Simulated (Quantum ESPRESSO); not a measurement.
**The (001) face of hcp Ti (7-atom slab): surface electronic structure**

Aim: the bands that angle-resolved photoemission would see on the (001) face of hcp Ti (7-atom slab), and the vacuum level.

Program: Quantum ESPRESSO 7.5. Level of theory: DFT, PBEsol, plane waves, ultrasoft GBRV pseudopotentials, scalar-relativistic. Results are calculated unless marked as measured.

### 1. Starting point

The cell holds 7 atoms: 7 Ti. Its edges and angles: a = 2.951 Å, b = 2.951 Å, c = 28.050 Å, α = 90.0°, β = 90.0°, γ = 60.0°. It derives from Ti. How the cell was made: stoichiometric; both faces alike; layers: 7. Regions: L1, 1 atom (1 Ti); L2, 1 atom (1 Ti); L3, 1 atom (1 Ti); mid, 1 atom (1 Ti); rest, 3 atoms (3 Ti). Vacuum lies along c.

### 2. Relaxation

Levels and vacuum steps follow bond lengths, so the atoms are relaxed first. 3 atoms are held to stand for the bulk.

The input, relax.in:

```
&control
  calculation = 'relax'
  prefix = 'pes'
  outdir = './tmp'
  pseudo_dir = './pp'
  tprnfor = .true.
  nstep = 45
  forc_conv_thr = 0.00117
/
&system
  ibrav = 0
  nat = 7
  ntyp = 1
  ecutwfc = 40.0
  ecutrho = 200.0
  occupations = 'smearing'
  nbnd = 50
  smearing = 'fd'
  degauss = 0.00367
/
&electrons
  conv_thr = 4.2e-08
  mixing_beta = 0.3
  electron_maxstep = 120
  mixing_mode = 'local-TF'
/
&ions
/
ATOMIC_SPECIES
Ti 47.8670 ti_pbesol_v1.4.uspp.F.UPF
CELL_PARAMETERS angstrom
 2.951000000 0.000000000 0.000000000
 1.475500000 2.555640967 0.000000000
 0.000000000 0.000000000 28.049711000
ATOMIC_POSITIONS crystal
Ti 0.000000000 0.000000000 0.750443062
Ti 0.666666667 0.666666667 0.666962041
Ti 0.000000000 0.000000000 0.583481021 0 0 0
Ti 0.666666667 0.666666667 0.500000000 0 0 0
Ti 0.000000000 0.000000000 0.416518979 0 0 0
Ti 0.666666667 0.666666667 0.333037959
Ti 0.000000000 0.000000000 0.249556938
K_POINTS automatic
12 12 1 0 0 0
```

Command:

```console
$ OMP_NUM_THREADS=1 mpirun -n 4 pw.x -nk 4 -in relax.in > relax.out
```

Log:

```text
Program PWSCF v.7.5 starts

     This program is part of the open-source Quantum ESPRESSO suite
     for quantum simulation of materials; please cite
         "P. Giannozzi et al., J. Phys.:Condens. Matter 21 395502 (2009);
         "P. Giannozzi et al., J. Phys.:Condens. Matter 29 465901 (2017);
         "P. Giannozzi et al., J. Chem. Phys. 152 154105 (2020);
          URL
     in publications or presentations arising from this work. More details at

     Parallel version (MPI & OpenMP), running on       4 processor cores
     Number of MPI processes:                 4
     Threads/MPI process:                     1

     MPI processes distributed on     1 nodes
     848 MiB available memory on the printing compute node when the environment starts

     Current dimensions of program PWSCF are:
     Max number of different atomic species (ntypx) = 10
     Max number of k-points (npk) =  40000
     Max angular momentum in pseudopotentials (lmaxx) =  4
     Message from routine setup:
     using ibrav=0 with symmetry is DISCOURAGED, use correct ibrav instead

     K-points division:     npool     =       4
     Subspace diagonalization in iterative solution of the eigenvalue problem:
     a serial algorithm will be used

     G-vector sticks info
     --------------------
     sticks:   dense  smooth     PW     G-vecs:    dense   smooth      PW
     Sum         433     349    109                68387    48921    8929

     Using Slab Decomposition

     bravais-lattice index     =            0
     lattice parameter (alat)  =       5.5766  a.u.
     unit-cell volume          =    1427.5589 (a.u.)^3
     number of atoms/cell      =            7
     number of atomic types    =            1
     number of electrons       =        84.00
     number of Kohn-Sham states=           50
     kinetic-energy cutoff     =      40.0000  Ry
     charge density cutoff     =     200.0000  Ry
     scf convergence threshold =      4.2E-08
     mixing beta               =       0.3000
     number of iterations used =            8  local-TF  mixing
     energy convergence thresh.=      1.0E-04
     force convergence thresh. =      1.2E-03
     Exchange-correlation= SLA  PW   PSX  PSC
                           (   1   4  10   8   0   0   0)
     nstep                     =           45

     celldm(1)=   5.576582  celldm(2)=   0.000000  celldm(3)=   0.000000
     celldm(4)=   0.000000  celldm(5)=   0.000000  celldm(6)=   0.000000

     crystal axes: (cart. coord. in units of alat)
               a(1) = (   1.000000   0.000000   0.000000 )
               a(2) = (   0.500000   0.866025   0.000000 )
               a(3) = (   0.000000   0.000000   9.505155 )

     reciprocal axes: (cart. coord. in units 2 pi/alat)
               b(1) = (  1.000000 -0.577350  0.000000 )
               b(2) = (  0.000000  1.154701  0.000000 )
               b(3) = (  0.000000  0.000000  0.105206 )

     PseudoPot. # 1 for Ti read from file:
     ./pp/ti_pbesol_v1.4.uspp.F.UPF
     Pseudo is Ultrasoft + core correction, Zval = 12.0
     Generated by new atomic code, or converted to UPF format
     Using radial grid of  851 points,  6 beta functions with:
                l(1) =   0
                l(2) =   0
                l(3) =   1
                l(4) =   1
                l(5) =   2
                l(6) =   2
     Q(r) pseudized with  6 coefficients,  rinner =    1.000   1.000   1.000
                                                       1.000   1.000

     atomic species   valence    mass     pseudopotential
     Ti               12.00    47.86700     Ti( 1.00)

     12 Sym. Ops. (no inversion) found

   Cartesian axes

     site n.     atom                  positions (alat units)
         1        Ti     tau(   1) = (   0.0000000   0.0000000   7.1330773  )
         2        Ti     tau(   2) = (   1.0000000   0.5773503   6.3395773  )
         3        Ti     tau(   3) = (   0.0000000   0.0000000   5.5460773  )
         4        Ti     tau(   4) = (   1.0000000   0.5773503   4.7525773  )
         5        Ti     tau(   5) = (   0.0000000   0.0000000   3.9590773  )
         6        Ti     tau(   6) = (   1.0000000   0.5773503   3.1655773  )
         7        Ti     tau(   7) = (   0.0000000   0.0000000   2.3720773  )

     number of k points=    19  Fermi-Dirac smearing, width (Ry)=  0.0037
                       cart. coord. in units 2pi/alat
        k(    1) = (   0.0000000   0.0000000   0.0000000), wk =   0.0138889
        k(    2) = (   0.0000000   0.0962250   0.0000000), wk =   0.0833333
        k(    3) = (   0.0000000   0.1924501   0.0000000), wk =   0.0833333
        k(    4) = (   0.0000000   0.2886751   0.0000000), wk =   0.0833333
        k(    5) = (   0.0000000   0.3849002   0.0000000), wk =   0.0833333
        k(    6) = (   0.0000000   0.4811252   0.0000000), wk =   0.0833333
        k(    7) = (   0.0000000  -0.5773503   0.0000000), wk =   0.0416667
        k(    8) = (   0.0833333   0.1443376   0.0000000), wk =   0.0833333
        k(    9) = (   0.0833333   0.2405626   0.0000000), wk =   0.1666667
        k(   10) = (   0.0833333   0.3367877   0.0000000), wk =   0.1666667
        k(   11) = (   0.0833333   0.4330127   0.0000000), wk =   0.1666667
        k(   12) = (   0.0833333  -0.6254628   0.0000000), wk =   0.1666667
        k(   13) = (   0.1666667   0.2886751   0.0000000), wk =   0.0833333
        k(   14) = (   0.1666667   0.3849002   0.0000000), wk =   0.1666667
        k(   15) = (   0.1666667  -0.6735753   0.0000000), wk =   0.1666667
        k(   16) = (   0.1666667  -0.5773503   0.0000000), wk =   0.0833333
        k(   17) = (   0.2500000  -0.7216878   0.0000000), wk =   0.0833333
        k(   18) = (   0.2500000  -0.6254628   0.0000000), wk =   0.1666667
        k(   19) = (   0.3333333  -0.5773503   0.0000000), wk =   0.0277778

     Dense  grid:    68387 G-vectors     FFT dimensions: (  25,  25, 240)

     Smooth grid:    48921 G-vectors     FFT dimensions: (  24,  24, 216)

     Estimated max dynamical RAM per process >     133.39 MB

     Estimated total dynamical RAM >     483.49 MB

     Check: negative core charge=   -0.000005

     Initial potential from superposition of free atoms

     starting charge      76.9997, renormalised to      84.0000

     negative rho (up, down):  1.586E-02 0.000E+00
     Starting wfcs are   70 randomized atomic wfcs

     total cpu time spent up to now is        1.9 secs

     per-process dynamical memory:    72.7 Mb

     Self-consistent Calculation

     iteration #  1     ecut=    40.00 Ry     beta= 0.30
     Davidson diagonalization with overlap
[...]
c_bands:  1 eigenvalues not converged
[...]
End of self-consistent calculation

[...]
k = 0.0000-0.5774 0.0000 (  6096 PWs)   bands (ev):

[...]
-26.7
[... cut ...]
 up to now is      879.5 secs

[...]
total energy              =    -833.86714538 Ry
     estimated scf accuracy    <       0.00000047 Ry

     iteration # 20     ecut=    40.00 Ry     beta= 0.30
     Davidson diagonalization with overlap
     ethr =  5.59E-10,  avg # of iterations =  4.3

[...]
total energy              =    -833.86714545 Ry
     estimated scf accuracy    <       0.00000020 Ry

     iteration # 21     ecut=    40.00 Ry     beta= 0.30
     Davidson diagonalization with overlap
     ethr =  2.34E-10,  avg # of iterations =  2.1

[...]
total cpu time spent up to now is      934.7 secs

     total energy              =    -833.86714546 Ry
     estimated scf accuracy    <       0.00000002 Ry

     iteration # 22     ecut=    40.00 Ry     beta= 0.30
     Davidson diagonalization with overlap
     ethr =  2.76E-11,  avg # of iterations =  5.6

     negative rho (up, down):  6.994E-03 0.000E+00

     total cpu time spent up to now is      939.2 secs

     total energy              =    -833.86714546 Ry
     estimated scf accuracy    <       0.00000001 Ry

     iteration # 23     ecut=    40.00 Ry     beta= 0.30
     Davidson diagonalization with overlap
     ethr =  1.39E-11,  avg # of iterations =  3.0

     negative rho (up, down):  6.995E-03 0.000E+00

     total cpu time spent up to now is      942.5 secs

     End of self-consistent calculation

[...]
k = 0.0000 0.3849 0.0000 (  6092 PWs)   bands (ev):

[...]
k = 0.0000 0.4811 0.0000 (  6092 PWs)   bands (ev):

[...]
k = 0.0000-0.5774 0.0000 (  6096 PWs)   bands (ev):

[...]
k = 0.0833 0.1443 0.0000 (  6143 PWs)   bands (ev):

[...]
k = 0.0833 0.2406 0.0000 (  6139 PWs)   bands (ev):

[...]
k = 0.0833 0.3368 0.0000 (  6102 PWs)   bands (ev):

[...]
k = 0.0833 0.4330 0.0000 (  6075 PWs)   bands (ev):

[...]
k = 0.0833-0.6255 0.0000 (  6090 PWs)   bands (ev):

[...]
7.0202   7.0262

          k = 0.1667 0.2887 0.0000 (  6107 PWs)   bands (ev):

[...]
6.7128   6.9414

          k = 0.1667 0.3849 0.0000 (  6089 PWs)   bands (ev):

[...]
6.7241   6.7721

          k = 0.1667-0.6736 0.0000 (  6071 PWs)   bands (ev):

[...]
6.6202   6.6284

          k = 0.1667-0.5774 0.0000 (  6064 PWs)   bands (ev):

[...]
6.6808   6.7002

          k = 0.2500-0.7217 0.0000 (  6074 PWs)   bands (ev):

[...]
6.5181   6.5636

          k = 0.2500-0.6255 0.0000 (  6071 PWs)   bands (ev):

[...]
4.2562   4.3094   4.4776   4.5837   4.6845   4.8304   4.8913   5.1345
     5.3020   5.5368   5.7515   5.8163   5.9478   6.0232   6.0798   6.1478
     6.3311   6.3544

          k = 0.3333-0.5774 0.0000 (  6060 PWs)   bands (ev):

   -50.6909 -50.6909 -50.6498 -50.6177 -50.6177 -50.4990 -50.4990 -27.2872
   -27.2762 -27.2761 -27.2634 -27.2159 -27.2158 -27.2124 -27.2103 -27.1776
   -27.1004 -27.0946 -27.0597 -27.0329 -26.9657 -26.9553 -26.9285 -26.9254
   -26.8450 -26.8301 -26.7929 -26.7857   4.1784   4.2158   4.3861   4.4818
     4.5299   4.5372   4.5809   4.6102   4.6570   4.6677   4.6790   5.0371
     5.0830   5.6665   5.7829   5.8079   5.9525   5.9657   5.9674   5.9983
     6.1580   6.1789

     the Fermi energy is     5.8460 ev

!    total energy              =    -833.86714546 Ry
     estimated scf accuracy    <          2.6E-10 Ry
     smearing contrib. (-TS)   =      -0.00606705 Ry
     internal energy E=F+TS    =    -833.86107841 Ry

     The total energy is F=E-TS. E is the sum of the following terms:
     one-electron contribution =   -5617.08312053 Ry
     hartree contribution      =    2813.11134717 Ry
     xc contribution           =    -124.88725163 Ry
     ewald contribution        =    2094.99794658 Ry

     convergence has been achieved in  23 iterations

     negative rho (up, down):  6.995E-03 0.000E+00

     Forces acting on atoms (cartesian axes, Ry/au):

     atom    1 type  1   force =     0.00000000   -0.00000000   -0.00470519
     atom    2 type  1   force =     0.00000000   -0.00000000   -0.00108984
     atom    3 type  1   force =    -0.00000000   -0.00000000   -0.00712646
     atom    4 type  1   force =     0.00000000    0.00000000    0.00000000
     atom    5 type  1   force =     0.00000000    0.00000000    0.00712646
     atom    6 type  1   force =     0.00000000    0.00000000    0.00108984
     atom    7 type  1   force =     0.00000000   -0.00000000    0.00470519

     Total force =     0.006830     Total SCF correction =     0.000053
     Energy error            =      5.5E-04 Ry
     Gradient error          =      4.7E-03 Ry/Bohr

     number of scf cycles    =  11
     number of bfgs steps    =  10

     energy             old  =    -833.8665953953 Ry
     energy             new  =    -833.8671454628 Ry

     CASE: energy            _new < energy            _old

     new trust radius        =       0.0602298303 bohr
     new conv_thr            =       0.0000000017 Ry

ATOMIC_POSITIONS (crystal)
Ti               0.0000000000        0.0000000000        0.7429359014
Ti               0.6666666670        0.6666666670        0.6670389083
Ti               0.0000000000        0.0000000000        0.5834810210    0   0   0
Ti               0.6666666670        0.6666666670        0.5000000000    0   0   0
Ti               0.0000000000        0.0000000000        0.4165189790    0   0   0
Ti               0.6666666670        0.6666666670        0.3329610917
Ti              -0.0000000000        0.0000000000        0.2570640986

     XML data file
     NEW-OLD atomic charge density approx. for the potential

     Check: negative core charge=   -0.000005

     negative rho (up, down):  7.935E-03 0.000E+00

     total cpu time spent up to now is      943.2 secs

     per-process dynamical memory:    96.2 Mb

     Self-consistent Calculation

     iteration #  1     ecut=    40.00 Ry     beta= 0.30
     Davidson diagonalization with overlap
     c_bands:  2 eigenvalues not converged
     c_bands:  5 eigenvalues not converged
     c_bands:  4 eigenvalues not converged
     c_bands:  2 eigenvalues not converged
     ethr =  1.00E-06,  avg # of iterations = 19.4

     negative rho (up, down):  6.311E-03 0.000E+00

     total cpu time spent up to now is      956.3 secs

     total energy              =    -833.77604316 Ry
     estimated scf accuracy    <      11.27291014 Ry

     iteration #  2     ecut=    40.00 Ry     beta= 0.30
     Davidson diagonalization with overlap
     ethr =  1.00E-02,  avg # of iterations =  1.0

     negative rho (up, down):  5.926E-03 0.000E+00

     total cpu time spent up to now is      959.4 secs

     total energy              =    -833.84962049 Ry
     estimated scf accuracy    <       0.34480172 Ry

     iteration #  3     ecut=    40.00 Ry     beta= 0.30
     Davidson diagonalization with overlap
     ethr =  4.10E-04,  avg # of iterations =  4.0

     negative rho (up, down):  5.909E-03 0.000E+00

     total cpu time spent up to now is      963.1 secs

     total energy              =    -833.86493912 Ry
     estimated scf accuracy    <       0.07294816 Ry

     iteration #  4     ecut=    40.00 Ry     beta= 0.30
     Davidson diagonalization with overlap
     ethr =  8.68E-05,  avg # of iterations =  6.5

     negative rho (up, down):  5.892E-03 0.000E+00

     total cpu time spent up to now is      967.3 secs

     total energy              =    -833.86066310 Ry
     estimated scf accuracy    <
```

The job ended after 21 min (4 MPI ranks of Arm Neoverse V1, shared host).

The steps of the relaxation:

| step | energy less that of the first step (eV) | largest force (eV/Å) |
| --- | --- | --- |
| 1 | 0.0000 | 0.8120 |
| 2 | -0.0409 | 0.7673 |
| 3 | -0.0814 | 0.7003 |
| 4 | -0.1315 | 0.5698 |
| 5 | -0.1782 | 0.3141 |
| 6 | -0.1885 | 0.2350 |
| 7 | -0.1906 | 0.1873 |
| 8 | -0.1933 | 0.1557 |
| 9 | -0.1973 | 0.1261 |
| 10 | -0.2032 | 0.1394 |
| 11 | -0.2107 | 0.1832 |
| 12 | -0.2175 | 0.2486 |
| 13 | -0.2207 | 0.3160 |
| 14 | -0.2213 | 0.3425 |
| 15 | -0.2214 | 0.3393 |

The atoms that moved most (Å):

| atom | dx | dy | dz | length |
| --- | --- | --- | --- | --- |
| Ti7 | 0.000 | 0.000 | 0.261 | 0.261 |
| Ti1 | 0.000 | 0.000 | -0.261 | 0.261 |
| Ti6 | 0.000 | 0.000 | 0.030 | 0.030 |
| Ti2 | 0.000 | 0.000 | -0.030 | 0.030 |

Numbers from this step:

* free energy: -11345.3512 eV
* Fermi energy: 5.831 eV

The relaxation ends 32 meV an atom lower, with a reported largest force of 0.34 eV/Å.

[end of part 1 of 4]

[Logs are printed without paths, hosts, clocks, repeated set-up lines and the standing remarks that a program may print on its own settings, such as how far it seeks lower states.]

[Hosts, paths, dates, database ids (printed as entryN), source tags and the programs' standing remarks are cut or masked in the printed files.]

[Maps of the electrostatic potential energy from the unnamed code leave out the sawtooth potential of an applied field or a dipole correction, so their vacuum need not be flat; work functions include it.]
